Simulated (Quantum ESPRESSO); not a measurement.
# Tuning the work function of Al(100), part 2 of 10

Which overlayers raise and which lower the work function of Al(100), and does electronegativity predict it?

Quantum ESPRESSO 7.5; plane-wave DFT, PBE, GBRV ultrasoft pseudopotentials.

So far. Step 2 (Relaxing the ions, clean face):  On the free atoms the largest force ends at 0.016 eV/Å.

## (3) SCF with pw.x, clean face

Open boundaries by another road: assume_isolated = 'esm' with bc1, the slab centred on z = 0.

clean.esm.in

```
&control
  prefix = 'clean.esm'
  outdir = './out'
  pseudo_dir = './pseudo'
  calculation = 'scf'
  tprnfor = .true.
/
&system
  ibrav = 0
  nat = 5
  ntyp = 1
  ecutwfc = 40
  ecutrho = 200
  occupations = 'smearing'
  smearing = 'mv'
  degauss = 0.02
  assume_isolated = 'esm'
  esm_bc = 'bc1'
/
&electrons
  conv_thr = 1e-07
  mixing_beta = 0.4
  electron_maxstep = 120
  mixing_mode = 'local-TF'
/
ATOMIC_SPECIES
  Al  26.9815  al_pbe_v1.uspp.F.UPF
CELL_PARAMETERS angstrom
  2.86378246380552 0.00000000000000 0.00000000000000
  0.00000000000000 2.86378246380552 0.00000000000000
  0.00000000000000 0.00000000000000 24.10000000000000
ATOMIC_POSITIONS crystal
  Al  0.000000000000 0.000000000000 -0.168049784420
  Al  0.500000000000 0.500000000000 -0.084024889239
  Al  0.000000000000 0.000000000000 -0.000000005941
  Al  0.500000000000 0.500000000000 0.084024889239
  Al  0.000000000000 0.000000000000 0.168049784420
K_POINTS automatic
  8 8 1 0 0 0
```

Launch:

```sh
> OMP_NUM_THREADS=1 mpirun -n 4 pw.x -nk 4 -in clean.esm.in > clean.esm.out
```

Output:

```text
[banner, memory and clock lines left out]
Program PWSCF v.7.5 starts
[citation notice left out]

[...]
Message from routine setup:
[...]
bravais-lattice index     =            0
     lattice parameter (alat)  =       5.4118  a.u.
     unit-cell volume          =    1333.8092 (a.u.)^3
     number of atoms/cell      =            5
     number of atomic types    =            1
     number of electrons       =        15.00
     number of Kohn-Sham states=           12
     kinetic-energy cutoff     =      40.0000  Ry
     charge density cutoff     =     200.0000  Ry
     scf convergence threshold =      1.0E-07
     mixing beta               =       0.4000
     number of iterations used =            8  local-TF  mixing
     Exchange-correlation= SLA  PW   PBE  PBE
                           (   1   4   3   4   0   0   0)

     Effective Screening Medium Method
     Boundary Conditions: Vacuum-Slab-Vacuum
     total charge in unit cell        =   0.0000
     grid points for fit at edges     =        4

[...]
PseudoPot. # 1 for Al read from file:
     ./pseudo/al_pbe_v1.uspp.F.UPF
     Pseudo is Ultrasoft + core correction, Zval =  3.0
     Generated by new atomic code, or converted to UPF format
     Using radial grid of  893 points,  3 beta functions with:
                l(1) =   0
                l(2) =   1
                l(3) =   2
     Q(r) pseudized with  8 coefficients,  rinner =    0.900   0.900   0.900
                                                       0.900   0.900

     atomic species   valence    mass     pseudopotential
     Al                3.00    26.98150     Al( 1.00)

     16 Sym. Ops., with inversion, found

[...]
number of k points=    15  Marzari-Vanderbilt smearing, width (Ry)=  0.0200
[...]
Dense  grid:    63653 G-vectors     FFT dimensions: (  25,  25, 216)

     Smooth grid:    45579 G-vectors     FFT dimensions: (  24,  24, 192)

     Initial potential from superposition of free atoms

     starting charge      14.9877, renormalised to      15.0000

     negative rho (up, down):  1.646E-04 0.000E+00
     Starting wfcs are   20 randomized atomic wfcs

     per-process dynamical memory:    40.7 Mb

     Self-consistent Calculation

     iteration #  1     ecut=    40.00 Ry     beta= 0.40
     Davidson diagonalization with overlap
     ethr =  1.00E-02,  avg # of iterations =  5.0

     negative rho (up, down):  3.536E-06 0.000E+00

     total energy              =     -33.34479880 Ry
     estimated scf accuracy    <       0.20279213 Ry

     iteration #  2     ecut=    40.00 Ry     beta= 0.40
[...]
negative rho (up, down):  9.724E-08 0.000E+00

[...]
total energy              =     -33.46146215 Ry
     estimated scf accuracy    <       0.19662147 Ry

     iteration #  3     ecut=    40.00 Ry     beta= 0.40
[...]
total energy              =     -33.44390059 Ry
     estimated scf accuracy    <       0.13729118 Ry

     iteration #  4     ecut=    40.00 Ry     beta= 0.40
[...]
negative rho (up, down):  1.353E-06 0.000E+00

[...]
total energy              =     -33.45395842 Ry
     estimated scf accuracy    <       0.01162589 Ry

     iteration #  5     ecut=    40.00 Ry     beta= 0.40
[...]
negative rho (up, down):  1.130E-06 0.000E+00

[...]
total energy              =     -33.46639887 Ry
     estimated scf accuracy    <       0.00634561 Ry

     iteration #  6     ecut=    40.00 Ry     beta= 0.40
[...]
negative rho (up, down):  9.769E-06 0.000E+00

[...]
total energy              =     -33.46696920 Ry
     estimated scf accuracy    <       0.00831525 Ry

[...]
iteration # 15     ecut=    40.00 Ry     beta= 0.40
[...]
c_bands:  1 eigenvalues not converged
[...]
negative rho (up, down):  1.863E-04 0.000E+00

[...]
total energy              =     -33.46746403 Ry
     estimated scf accuracy    <       0.00000621 Ry

     iteration # 16     ecut=    40.00 Ry     beta= 0.40
[...]
negative rho (up, down):  2.060E-04 0.000E+00

[...]
total energy              =     -33.46745621 Ry
     estimated scf accuracy    <       0.00000096 Ry

     iteration # 17     ecut=    40.00 Ry     beta= 0.40
[...]
negative rho (up, down):  2.035E-04 0.000E+00

[...]
total energy              =     -33.46745925 Ry
     estimated scf accuracy    <       0.00000014 Ry

     iteration # 18     ecut=    40.00 Ry     beta= 0.40
[...]
negative rho (up, down):  2.054E-04 0.000E+00

[...]
End of self-consistent calculation

          k = 0.0000 0.0000 0.0000 (  5779 PWs)   bands (ev):

   -15.0699 -14.1596 -12.6528 -10.6886  -8.2231  -6.3708  -3.2556  -1.1985
    -0.3745   0.6607   0.6663   1.5469

          k = 0.0000 0.1250 0.0000 (  5755 PWs)   bands (ev):

   -14.7883 -13.8794 -12.3747 -10.4132  -7.9503  -6.1077  -3.0120  -1.8862
    -1.1501  -0.8538  -0.0907   0.3211

[...]
the Fermi energy is    -4.2000 ev

!    total energy              =     -33.46745913 Ry
     estimated scf accuracy    <       0.00000006 Ry
     smearing contrib. (-TS)   =      -0.00226973 Ry
     internal energy E=F+TS    =     -33.46518940 Ry

     The total energy is F=E-TS. E is the sum of the following terms:
     one-electron contribution =     631.01170557 Ry
     hartree contribution      =    -314.71459401 Ry
     xc contribution           =     -21.23379913 Ry
     ewald contribution        =    -328.52850183 Ry

     convergence has been achieved in  18 iterations

     negative rho (up, down):  2.054E-04 0.000E+00

     Forces acting on atoms (cartesian axes, Ry/au):

     atom    1 type  1   force =     0.00000000    0.00000000   -0.00034929
     atom    2 type  1   force =     0.00000000    0.00000000    0.00061627
     atom    3 type  1   force =     0.00000000    0.00000000    0.00000000
     atom    4 type  1   force =     0.00000000    0.00000000   -0.00061627
     atom    5 type  1   force =     0.00000000    0.00000000    0.00034929

     Total force =     0.001002     Total SCF correction =     0.000375
     SCF correction compared to forces is large: reduce conv_thr to get better values

[...]
```

It took 18 s on 4 MPI ranks of Arm Neoverse V1, shared host; peak memory 0.37 GiB; 72 s of CPU time.

Read from the output:

| Property | Result |
| --- | --- |
| Fermi energy | -4.2 eV |
| vacuum line at the lower end of the cell, over the Fermi level | 4.200 eV |
| vacuum line at the upper end of the cell, over the Fermi level | 4.200 eV |

The potential energy, planar mean oscillates, so the rows of the table below give means over windows of 2.01 Å about each position, cut where the curve ends. Its maxima inside the range that stand out by 2 % of the span (Å: eV): -3.0: -2.06, -1.0: -2.05, 1.0: -2.05, 3.0: -2.06. Its minima: -4.0: -11.9, -2.0: -12.1, 0.0: -12.0, 2.0: -12.1, 4.0: -11.9.

Electrostatic potential energy of an electron; zero at the Fermi level. Potential energy, planar mean against z; means over each step:

z (Å), potential energy, planar mean (eV) and a bar from the least value:
```
   -11.05        4.2 ##############################
    -9.04        4.2 ##############################
    -7.03        4.1 ##############################
    -5.02       -2.0 #############
    -3.01       -6.8 
    -1.00       -6.8 
     1.01       -6.8 
     3.02       -6.8 
     5.03       -1.8 ##############
     7.04        4.1 ##############################
     9.05        4.2 ##############################
    11.06        4.2 ##############################
```

The vacuum levels are read from the outermost 0.7 Å of the cell on either side.

The run needed 18 iterations to bring the estimated error under 1e-07 Ry; the largest force on any atom, held or free, is 0.02 eV/Å.

Inside the slab this potential holds the local part of the pseudopotentials, which can be repulsive at the nuclei; only its value in the vacuum has a meaning of its own.

## (4) Projected density of states, clean face

Projections on atomic orbitals tell which layers and orbitals hold the states near the zero of energy.

clean.pdos.in

```
&projwfc
  prefix = 'clean.esm'
  outdir = './out'
  filpdos = 'clean.pdos'
  Emin = -12.2
  Emax = -0.2
  DeltaE = 0.1
  ngauss = 0
  degauss = 0.01
/
```

Launch:

```sh
> OMP_NUM_THREADS=1 mpirun -n 4 projwfc.x -in clean.pdos.in > clean.pdos.out
```

Output:

```text
[banner, memory and clock lines left out]
Program PROJWFC v.7.5 starts

          URL

     ./out/clean.esm.save/

     IMPORTANT: XC functional enforced from input :
     Exchange-correlation= PBE
                           (   1   4   3   4   0   0   0)
     Any further DFT definition will be discarded
     Please, verify this is what you really want

     negative rho (up, down):  2.054E-04 0.000E+00

     Gaussian broadening (read from input): ngauss,degauss=   0    0.010000

     Calling projwave ....
     one sub-group per band group will be used

     linear algebra parallelized on   4 procs

  Problem Sizes
  natomwfc =           20
  nx       =           10
  nbnd     =           12
  nkstot   =           15
  npwx     =         1443
  nkb      =           45

     Atomic states used for projection
     (read from pseudopotential files):

     state #   1: atom   1 (Al ), wfc  1 (l=0 m= 1)
     state #   2: atom   1 (Al ), wfc  2 (l=1 m= 1)
     state #   3: atom   1 (Al ), wfc  2 (l=1 m= 2)
     state #   4: atom   1 (Al ), wfc  2 (l=1 m= 3)
     state #   5: atom   2 (Al ), wfc  1 (l=0 m= 1)
     state #   6: atom   2 (Al ), wfc  2 (l=1 m= 1)
     state #   7: atom   2 (Al ), wfc  2 (l=1 m= 2)
     state #   8: atom   2 (Al ), wfc  2 (l=1 m= 3)
     state #   9: atom   3 (Al ), wfc  1 (l=0 m= 1)
     state #  10: atom   3 (Al ), wfc  2 (l=1 m= 1)
     state #  11: atom   3 (Al ), wfc  2 (l=1 m= 2)
     state #  12: atom   3 (Al ), wfc  2 (l=1 m= 3)
     state #  13: atom   4 (Al ), wfc  1 (l=0 m= 1)
     state #  14: atom   4 (Al ), wfc  2 (l=1 m= 1)
     state #  15: atom   4 (Al ), wfc  2 (l=1 m= 2)
     state #  16: atom   4 (Al ), wfc  2 (l=1 m= 3)
     state #  17: atom   5 (Al ), wfc  1 (l=0 m= 1)
     state #  18: atom   5 (Al ), wfc  2 (l=1 m= 1)
     state #  19: atom   5 (Al ), wfc  2 (l=1 m= 2)
     state #  20: atom   5 (Al ), wfc  2 (l=1 m= 3)

[... projections of each state ...]
Lowdin Charges:

     Atom #   1: total charge =   2.9536, s =  1.0860,
     Atom #   1: total charge =   2.9536, p =  1.8676, pz=  0.5839, px=  0.6419, py=  0.6419,
     Atom #   2: total charge =   2.9410, s =  0.9168,
     Atom #   2: total charge =   2.9410, p =  2.0242, pz=  0.6680, px=  0.6781, py=  0.6781,
     Atom #   3: total charge =   2.9859, s =  0.9494,
     Atom #   3: total charge =   2.9859, p =  2.0365, pz=  0.6544, px=  0.6910, py=  0.6910,
     Atom #   4: total charge =   2.9410, s =  0.9168,
     Atom #   4: total charge =   2.9410, p =  2.0242, pz=  0.6680, px=  0.6781, py=  0.6781,
     Atom #   5: total charge =   2.9536, s =  1.0860,
     Atom #   5: total charge =   2.9536, p =  1.8676, pz=  0.5839, px=  0.6419, py=  0.6419,
     Spilling Parameter:   0.0150

Note: The following floating-point exceptions are signalling: IEEE_DIVIDE_BY_ZERO IEEE_UNDERFLOW_FLAG
Note: The following floating-point exceptions are signalling: IEEE_DIVIDE_BY_ZERO IEEE_UNDERFLOW_FLAG
Note: The following floating-point exceptions are signalling: IEEE_DIVIDE_BY_ZERO IEEE_UNDERFLOW_FLAG
Note: The following floating-point exceptions are signalling: IEEE_DIVIDE_BY_ZERO IEEE_UNDERFLOW_FLAG
```

It took 0.76 s on 4 MPI ranks; peak memory 0.09 GiB.

Read from the output:

```
spilling of the projection : 0.015
```

Projected DOS an atom over height of the atomic layer and energy from the Fermi level. Columns are the atomic layers from the bottom up.

Ten even steps from '0' (0.129 states/eV) to '9' (0.728 states/eV), each cell a mean:
```
83738
64346
43234
96269
20202
65756
62526
94449
33133
21012
78587
20102
65956
11011
10001
35353
21212
24542
01010
01010
13231
01010
```
Columns: height of the atomic layer (Å) from -4.05 to 4.05; rows upwards: energy from the Fermi level (eV) from -8 to 1.5.

The atomic orbitals miss 1.5 % of the occupied states; for empty states the projections can miss much more.

(Part 2 of 10 ends here.)

[Logs are printed without paths, hosts, clocks, repeated set-up lines and the standing remarks that a program may print on its own settings, such as how far it seeks lower states.]

[Hosts, paths, dates, database ids (printed as entryN), source tags and the programs' standing remarks are cut or masked in the printed files.]

[Maps of the electrostatic potential energy from the unnamed code leave out the sawtooth potential of an applied field or a dipole correction, so their vacuum need not be flat; planar profiles and work functions include it.]
